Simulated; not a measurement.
# Amorphous As2Se3: valence band and core levels, part 2 of 7

How wide do site differences make the core lines of amorphous As2Se3?

DFT, PBEsol, plane-wave PAW, default files, scalar-relativistic.

So far: The starting structure; Relaxing the atoms.

## 3. Dynamics at 1600 K

A short run with the thermostat set to 1600 K, starting from rest and too brief to equilibrate, lets the random network rearrange; the cutoff and mesh are cut down, since only a plausible structure is wanted.

The input, input.yaml:

```yaml
crystal:
  lattice:
    - [9.4267787381, 0.0, 0.0]
    - [0.0, 9.4267787381, 0.0]
    - [0.0, 0.0, 9.4267787381]
  atoms:
    - { symbol: As, position: [0.5484374597, 0.384101904, 0.4172003843] }
    - { symbol: As, position: [0.280856778, 0.9411671595, 0.5819218624] }
    - { symbol: As, position: [0.5873257448, 0.4375543055, 0.765063443] }
    - { symbol: As, position: [0.177002588, -0.0261940536, 0.8269795088] }
    - { symbol: As, position: [0.794666326, 0.1712619414, 0.2284893582] }
    - { symbol: As, position: [0.1332312217, 0.1039013076, 0.4354655962] }
    - { symbol: As, position: [0.8417345472, 0.5241185742, 0.0543762972] }
    - { symbol: As, position: [0.902603175, 0.3660104533, 0.5245398596] }
    - { symbol: As, position: [1.0555150995, 0.2277410209, 0.7955968279] }
    - { symbol: As, position: [0.4250600413, 0.2209827396, 0.8953661109] }
    - { symbol: As, position: [0.6406883141, 0.9209206478, 1.0764265312] }
    - { symbol: As, position: [0.5395652017, 0.6163160584, 0.5379989666] }
    - { symbol: Se, position: [0.2160709928, 0.3490622758, 0.9572673468] }
    - { symbol: Se, position: [0.9174393645, 0.7756548208, 0.5700731219] }
    - { symbol: Se, position: [0.4838590595, 0.1952275936, 0.5979868407] }
    - { symbol: Se, position: [0.3872350896, 0.7779106607, 0.8637713745] }
    - { symbol: Se, position: [0.8859091974, 0.938042149, 0.1612494159] }
    - { symbol: Se, position: [0.2853667648, 0.9679845557, 0.1888869005] }
    - { symbol: Se, position: [0.9517466737, 0.8315777098, 0.8159564873] }
    - { symbol: Se, position: [0.5223196206, 0.7548196064, 0.2328694704] }
    - { symbol: Se, position: [-0.0247437906, 0.357347261, 0.2715251153] }
    - { symbol: Se, position: [0.6766507997, 0.6460789156, 0.9001778131] }
    - { symbol: Se, position: [0.8846224404, 0.0965774401, 0.5332488738] }
    - { symbol: Se, position: [0.1543940389, 0.7282235414, 0.4996996049] }
    - { symbol: Se, position: [0.457324754, 0.142558998, 0.1791475048] }
    - { symbol: Se, position: [0.1637723171, 0.3282558063, 0.5744161949] }
    - { symbol: Se, position: [0.7846947819, 0.2820720627, -0.019266242] }
    - { symbol: Se, position: [0.3625114262, 0.5713301749, 0.7315896442] }
    - { symbol: Se, position: [0.3446423389, 0.3902311351, 0.2668124429] }
    - { symbol: Se, position: [0.7209129184, 0.6059848408, 0.2836755594] }
kpoints:
  mp_grid: { grid: [1, 1, 1] }
scf:
  occupations: { method: fermi_dirac, width: 0.1 }
  n_extra_bands: 21
hamiltonian:
  xc: pbesol
  pseudopotentials: { kind: paw }
output:
  forces: true
basis:
  ecutwfc: 320
md:
  timestep: 2.5
  n_steps: 150
  ensemble: nvt_langevin
  temperature: 1600
  seed: 0
```

The run is started by

```bash
> dft run input.yaml --threads 4 --pin off --max-ram 20480MiB --backend cpu --events-out ev --progress --plain --runs-dir out
```

Numbers of over 12 decimals in the logs are rounded to 6 here.

Output:

```text
Warning: md: disabling space-group detection — thermal motion breaks the input geometry's symmetry, so no spatial operation reduces the k-mesh or symmetrises the density; time reversal is kept, so that k and −k are solved as one point where they differ and the mesh holds both, and exact exchange and, on two spinor components, a DFT+U term hold to it where the run has them: on two components no moment then forms, and  [...]
[...]
Crystal: 30 atoms, lattice volume = 837.703 Å³
Basis set: ecut = 320 eV, 11019 PW (Γ), exchange–correlation on 120×120×120 points (8 copies of the dense FFT grid, shifted against one another)
Bands: 255, of which v1, the nominal top of the filled ones, is band 234 counted from 1 (233 counted from 0)
Symmetry: 1 space group operations
k-points: 1
[...]
SCF iter   1: F=—  HF=-155390.037625 eV  |F-HF|=—  |Δ(HF+E_count)|=         —  Δρ=5.14e-3  dr2=3.75e-1  ethr=1.77e-3  ⟨swp⟩=5.0  Hψ=895  notcnv=0
[...]
SCF iter  11: F=-155389.937122 eV  HF=-155389.937122 eV  |F-HF|=1.86e-8  |Δ(HF+E_count)|=   4.90e-8  Δρ=1.05e-6  dr2=2.64e-8  ethr=6.41e-12  ⟨swp⟩=3.0  Hψ=1011  notcnv=0
SCF 1 converged in 11 iterations: F = -155389.937122 eV  dr2 = 2.64e-8
[...]
md step     0: t =     0.00 fs  T =     0.0 K  F+E_penalty+E_count = -155389.93712229 eV  E_kin = 0.000000 eV  (11 SCF iters)
[...]
SCF iter   7: F=-155389.937533 eV  HF=-155389.937533 eV  |F-HF|=6.43e-9  |Δ(HF+E_count)|=   1.60e-8  Δρ=4.82e-7  dr2=4.60e-9  ethr=6.41e-12  ⟨swp⟩=4.0  Hψ=868  notcnv=0
SCF 2 converged in 7 iterations: F = -155389.937533 eV  dr2 = 4.60e-9
md step     1: t =     2.50 fs  T =    84.3 K  F+E_penalty+E_count = -155389.93753284 eV  E_kin = 0.326904 eV  (7 SCF iters)
[...]
SCF iter   7: F=-155389.935464 eV  HF=-155389.935464 eV  |F-HF|=2.91e-8  |Δ(HF+E_count)|=   7.02e-8  Δρ=1.04e-6  dr2=2.21e-8  ethr=6.41e-12  ⟨swp⟩=3.0  Hψ=1041  notcnv=0
SCF 3 converged in 7 iterations: F = -155389.935464 eV  dr2 = 2.21e-8
md step     2: t =     5.00 fs  T =   178.4 K  F+E_penalty+E_count = -155389.93546391 eV  E_kin = 0.691719 eV  (7 SCF iters)
[... from here on, the SCF cycles and remarks between the steps are left out ...]
md step     3: t =     7.50 fs  T =   251.6 K  F+E_penalty+E_count = -155389.92707409 eV  E_kin = 0.975539 eV  (8 SCF iters)
md step     4: t =    10.00 fs  T =   293.8 K  F+E_penalty+E_count = -155389.91156199 eV  E_kin = 1.139454 eV  (8 SCF iters)
md step     5: t =    12.50 fs  T =   332.7 K  F+E_penalty+E_count = -155389.88842175 eV  E_kin = 1.290247 eV  (6 SCF iters)
md step     6: t =    15.00 fs  T =   420.1 K  F+E_penalty+E_count = -155389.85587612 eV  E_kin = 1.628873 eV  (6 SCF iters)
md step     7: t =    17.50 fs  T =   475.0 K  F+E_penalty+E_count = -155389.81075624 eV  E_kin = 1.841952 eV  (7 SCF iters)
md step     8: t =    20.00 fs  T =   485.3 K  F+E_penalty+E_count = -155389.75626159 eV  E_kin = 1.881735 eV  (6 SCF iters)
md step     9: t =    22.50 fs  T =   523.4 K  F+E_penalty+E_count = -155389.69349588 eV  E_kin = 2.029827 eV  (6 SCF iters)
md step    10: t =    25.00 fs  T =   644.6 K  F+E_penalty+E_count = -155389.61663602 eV  E_kin = 2.499760 eV  (8 SCF iters)
md step    11: t =    27.50 fs  T =   681.5 K  F+E_penalty+E_count = -155389.52617138 eV  E_kin = 2.642564 eV  (6 SCF iters)
md step    12: t =    30.00 fs  T =   708.3 K  F+E_penalty+E_count = -155389.42198355 eV  E_kin = 2.746547 eV  (6 SCF iters)
md step    13: t =    32.50 fs  T =   744.7 K  F+E_penalty+E_count = -155389.30920141 eV  E_kin = 2.887918 eV  (7 SCF iters)
md step    14: t =    35.00 fs  T =   711.4 K  F+E_penalty+E_count = -155389.20152298 eV  E_kin = 2.758807 eV  (7 SCF iters)
md step    15: t =    37.50 fs  T =   815.9 K  F+E_penalty+E_count = -155389.10335800 eV  E_kin = 3.163850 eV  (6 SCF iters)
md step    16: t =    40.00 fs  T =   829.2 K  F+E_penalty+E_count = -155389.01443826 eV  E_kin = 3.215318 eV  (7 SCF iters)
md step    17: t =    42.50 fs  T =   890.0 K  F+E_penalty+E_count = -155388.92560948 eV  E_kin = 3.451172 eV  (6 SCF iters)
md step    18: t =    45.00 fs  T =   859.7 K  F+E_penalty+E_count = -155388.83310826 eV  E_kin = 3.333932 eV  (7 SCF iters)
md step    19: t =    47.50 fs  T =   822.2 K  F+E_penalty+E_count = -155388.74333483 eV  E_kin = 3.188235 eV  (7 SCF iters)
md step    20: t =    50.00 fs  T =   840.9 K  F+E_penalty+E_count = -155388.65374555 eV  E_kin = 3.260805 eV  (8 SCF iters)
md step    21: t =    52.50 fs  T =   776.9 K  F+E_penalty+E_count = -155388.56730202 eV  E_kin = 3.012764 eV  (7 SCF iters)
md step    22: t =    55.00 fs  T =   775.8 K  F+E_penalty+E_count = -155388.48936217 eV  E_kin = 3.008378 eV  (7 SCF iters)
md step    23: t =    57.50 fs  T =   778.9 K  F+E_penalty+E_count = -155388.41300191 eV  E_kin = 3.020558 eV  (7 SCF iters)
md step    24: t =    60.00 fs  T =   699.5 K  F+E_penalty+E_count = -155388.33210256 eV  E_kin = 2.712470 eV  (6 SCF iters)
md step    25: t =    62.50 fs  T =   664.6 K  F+E_penalty+E_count = -155388.24576266 eV  E_kin = 2.577089 eV  (7 SCF iters)
md step    26: t =    65.00 fs  T =   642.1 K  F+E_penalty+E_count = -155388.15775754 eV  E_kin = 2.490052 eV  (7 SCF iters)
md step    27: t =    67.50 fs  T =   659.8 K  F+E_penalty+E_count = -155388.07439468 eV  E_kin = 2.558642 eV  (7 SCF iters)
md step    28: t =    70.00 fs  T =   704.4 K  F+E_penalty+E_count = -155388.00080817 eV  E_kin = 2.731537 eV  (7 SCF iters)
md step    29: t =    72.50 fs  T =   717.9 K  F+E_penalty+E_count = -155387.95364139 eV  E_kin = 2.784062 eV  (7 SCF iters)
md step    30: t =    75.00 fs  T =   711.5 K  F+E_penalty+E_count = -155387.93286039 eV  E_kin = 2.759079 eV  (8 SCF iters)
md step    31: t =    77.50 fs  T =   771.1 K  F+E_penalty+E_count = -155387.92683697 eV  E_kin = 2.990112 eV  (6 SCF iters)
md step    32: t =    80.00 fs  T =   787.1 K  F+E_penalty+E_count = -155387.93403423 eV  E_kin = 3.052325 eV  (6 SCF iters)
md step    33: t =    82.50 fs  T =   829.2 K  F+E_penalty+E_count = -155387.96761415 eV  E_kin = 3.215291 eV  (7 SCF iters)
md step    34: t =    85.00 fs  T =   945.1 K  F+E_penalty+E_count = -155388.01781481 eV  E_kin = 3.664846 eV  (7 SCF iters)
md step    35: t =    87.50 fs  T =  1128.2 K  F+E_penalty+E_count = -155388.05457141 eV  E_kin = 4.374944 eV  (7 SCF iters)
md step    36: t =    90.00 fs  T =  1249.0 K  F+E_penalty+E_count = -155388.06704091 eV  E_kin = 4.843437 eV  (7 SCF iters)
md step    37: t =    92.50 fs  T =  1184.3 K  F+E_penalty+E_count = -155388.05841933 eV  E_kin = 4.592311 eV  (6 SCF iters)
md step    38: t =    95.00 fs  T =  1171.0 K  F+E_penalty+E_count = -155388.03445218 eV  E_kin = 4.540754 eV  (7 SCF iters)
md step    39: t =    97.50 fs  T =  1126.8 K  F+E_penalty+E_count = -155387.99133301 eV  E_kin = 4.369414 eV  (7 SCF iters)
[...]
md step    69: t =   172.50 fs  T =  1543.6 K  F+E_penalty+E_count = -155386.06358119 eV  E_kin = 5.985675 eV  (7 SCF iters)
md step    70: t =   175.00 fs  T =  1477.0 K  F+E_penalty+E_count = -155386.04664124 eV  E_kin = 5.727657 eV  (9 SCF iters)
md step    71: t =   177.50 fs  T =  1490.3 K  F+E_penalty+E_count = -155386.00502989 eV  E_kin = 5.779163 eV  (6 SCF iters)
md step    72: t =   180.00 fs  T =  1399.3 K  F+E_penalty+E_count = -155385.95758349 eV  E_kin = 5.426095 eV  (7 SCF iters)
md step    73: t =   182.50 fs  T =  1377.5 K  F+E_penalty+E_count = -155385.89759074 eV  E_kin = 5.341698 eV  (6 SCF iters)
md step    74: t =   185.00 fs  T =  1418.8 K  F+E_penalty+E_count = -155385.82654097 eV  E_kin = 5.501814 eV  (6 SCF iters)
md step    75: t =   187.50 fs  T =  1445.0 K  F+E_penalty+E_count = -155385.74635283 eV  E_kin = 5.603311 eV  (7 SCF iters)
md step    76: t =   190.00 fs  T =  1390.3 K  F+E_penalty+E_count = -155385.66949861 eV  E_kin = 5.391455 eV  (7 SCF iters)
md step    77: t =   192.50 fs  T =  1346.0 K  F+E_penalty+E_count = -155385.58897572 eV  E_kin = 5.219695 eV  (6 SCF iters)
md step    78: t =   195.00 fs  T =  1357.6 K  F+E_penalty+E_count = -155385.48499005 eV  E_kin = 5.264353 eV  (6 SCF iters)
md step    79: t =   197.50 fs  T =  1385.6 K  F+E_penalty+E_count = -155385.36878084 eV  E_kin = 5.372975 eV  (6 SCF iters)
[...]
SCF iter   9: F=-155385.258119 eV  HF=-155385.258119 eV  |F-HF|=2.24e-9  |Δ(HF+E_count)|=   4.57e-9  Δρ=6.03e-7  dr2=4.94e-9  ethr=6.41e-12  ⟨swp⟩=3.0  Hψ=729  notcnv=0
SCF 81 converged in 9 iterations: F = -155385.258119 eV  dr2 = 4.94e-9
md step    80: t =   200.00 fs  T =  1387.9 K  F+E_penalty+E_count = -155385.25811853 eV  E_kin = 5.382040 eV  (9 SCF iters)
SCF iter   1: F=—  HF=-155385.159483 eV  |F-HF|=—  |Δ(HF+E_count)|=         —  Δρ=1.96e-4  dr2=5.31e-4  ethr=3.97e-7  ⟨swp⟩=6.0  Hψ=956  notcnv=0
[...]
SCF iter   4: F=—  HF=-155385.159897 eV  |F-HF|=—  |Δ(HF+E_count)|=   5.26e-4  Δρ=7.83e-6  dr2=
```

It took 7.9 min on 4 threads of Arm Neoverse V1, shared host; peak memory 0.86 GiB; 30 min of CPU time.

In the SCF lines HF is the Harris–Foulkes energy and dr2 the Hartree energy of the density residual, in eV; the loop may stop once dr2 is under the threshold and the program's other checks hold. Hψ counts applications of the Hamiltonian.

The trajectory, sampled:

| time (fs) | T (K) | potential (meV/atom) |
| --- | --- | --- |
| 0.0 | 0 | 0.0 |
| 25.0 | 645 | 10.7 |
| 50.0 | 841 | 42.8 |
| 75.0 | 712 | 66.8 |
| 100.0 | 1218 | 67.0 |
| 125.0 | 1062 | 114.5 |
| 150.0 | 1186 | 132.7 |
| 175.0 | 1477 | 129.7 |
| 200.0 | 1388 | 156.0 |
| 225.0 | 1455 | 178.1 |
| 250.0 | 1675 | 169.1 |
| 275.0 | 1532 | 173.8 |
| 300.0 | 1348 | 213.8 |
| 325.0 | 1368 | 202.4 |
| 350.0 | 1287 | 197.7 |
| 375.0 | 1290 | 204.4 |

Mean square displacement at the end: As 0.76 Å², Se 0.61 Å².

Positions (Å) and forces (eV/Å) at 375.0 fs:

```xyz
30
Lattice="9.427 0.000 0.000 0.000 9.427 0.000 0.000 0.000 9.427" Properties=species:S:1:pos:R:3:forces:R:3 pbc="T T T"
As    4.675    4.268    3.663    1.623   -0.150    1.329
As    3.327    8.513    6.477    0.517   -0.370   -0.476
As    5.966    3.325    6.751    0.386   -0.023    0.372
As    1.640    0.105    7.915   -0.372   -0.652    0.202
As    7.755    2.031    2.386    1.116   -0.359    0.288
As    1.696    0.923    4.498   -0.189    0.842   -0.018
As    8.747    5.089   -0.888   -0.434    1.212   -0.064
As    8.310    4.285    4.827    0.699   -0.827    0.474
As   10.469    2.609    6.631   -1.005   -0.643    1.792
As    3.989    2.054    8.538    0.680   -1.005   -0.117
As    6.278    9.508    9.945    0.052   -0.940    0.312
As    4.841    6.642    4.723    0.642   -0.719    0.283
Se    2.417    3.570    9.152   -0.299    1.069   -1.107
Se    8.875    6.567    4.936   -0.751    1.073   -0.625
Se    4.512    1.377    5.027   -0.233   -0.218   -0.386
Se    3.624    7.111    8.325   -0.289    0.592    0.606
Se    8.776    9.508    1.097   -2.019    0.213    0.188
Se    1.931   10.049    1.592    1.067   -0.154    0.679
Se    9.151    7.896    7.244    0.021    0.310    0.574
Se    5.776    7.249    1.599    1.599    0.191   -0.044
Se    0.256    3.614    1.503   -1.045   -0.481    0.572
Se    6.485    5.677    7.883    0.775    0.128    0.157
Se    8.334    1.097    4.858    0.042    0.077   -1.231
Se    2.430    6.807    4.757   -0.445    0.756   -0.283
Se    4.251    1.402    1.910    0.079    0.422    0.042
Se    1.510    3.680    4.661    0.186   -0.335   -1.412
Se    7.994    2.892   -0.641    0.286   -0.945    0.358
Se    4.090    4.735    6.490   -0.415    0.912   -0.973
Se    3.075    4.756    2.290   -1.146    0.399   -1.378
Se    8.059    6.521    1.924   -1.129   -0.375   -0.114
```

From the last frames. Pair distribution g(r) against r; read off at these points:

| r (Å) | Se–Se | Se–As | As–As |
| --- | --- | --- | --- |
| 0.04 | 0 | 0 | 0 |
| 0.19 | 0 | 0 | 0 |
| 0.34 | 0 | 0 | 0 |
| 0.49 | 0 | 0 | 0 |
| 0.71 | 0 | 0 | 0 |
| 0.86 | 0 | 0 | 0 |
| 1.01 | 0 | 0 | 0 |
| 1.16 | 0 | 0 | 0 |
| 1.31 | 0 | 0 | 0 |
| 1.46 | 0 | 0 | 0 |
| 1.61 | 0 | 0 | 0 |
| 1.76 | 0 | 0 | 0 |
| 1.99 | 0 | 0 | 0 |
| 2.14 | 0 | 0.788 | 0 |
| 2.29 | 0 | 1.67 | 0 |
| 2.44 | 1.73 | 1.30 | 0.519 |
| 2.59 | 0 | 1.92 | 1.61 |
| 2.74 | 0.915 | 2.13 | 0.618 |
| 2.89 | 1.15 | 1.73 | 2.04 |
| 3.11 | 2.05 | 0.956 | 2.55 |
| 3.26 | 1.22 | 0.580 | 0.870 |
| 3.41 | 2.65 | 0.309 | 0 |
| 3.56 | 1.24 | 1.86 | 1.46 |
| 3.71 | 1.74 | 0.672 | 0.560 |
| 3.86 | 2.53 | 1.03 | 0.414 |
| 4.01 | 0.170 | 0.351 | 1.44 |
| 4.24 | 0.191 | 1.72 | 0.516 |
| 4.39 | 0.713 | 1.31 | 0.561 |
| 4.54 | 1.40 | 0.799 | 1.95 |
| 4.69 | 0.874 | 1.01 | 0.211 |
| 4.84 | 1.44 | 0.725 | 0.659 |
| 4.99 | 0.441 | 1.03 | 1.36 |
| 5.14 | 0.857 | 0.624 | 0.760 |
| 5.29 | 1.23 | 0.901 | 0.386 |
| 5.44 | 1.99 | 1.36 | 1.25 |
| 5.51 | 0.790 | 1.88 | 1.07 |
| 5.66 | 0.791 | 1.20 | 1.01 |
| 5.81 | 0.913 | 1.11 | 1.32 |
| 5.96 | 1.33 | 1.07 | 0.521 |

Beyond half the shortest lattice vector, 4.7 Å, g(r) counts periodic images.

This step gave:

```yaml
free_energy: -155383.8043 eV
energy_at_zero_smearing: -155383.6174 eV
smearing_term_ts: 0.3737 eV
fermi_energy: 6.602 eV
gap_by_band_count: 0.2796 eV
```

[end of part 2 of 7]

[Logs are printed without paths, hosts, clocks, repeated set-up lines and the standing remarks that a program may print on its own settings, such as how far it seeks lower states.]

[Hosts, paths, dates, database ids (printed as entryN), source tags and the programs' standing remarks are cut or masked in the printed files.]

[Maps of the electrostatic potential energy from the program leave out the sawtooth potential of an applied field or a dipole correction, so their vacuum need not be flat; work functions include it.]
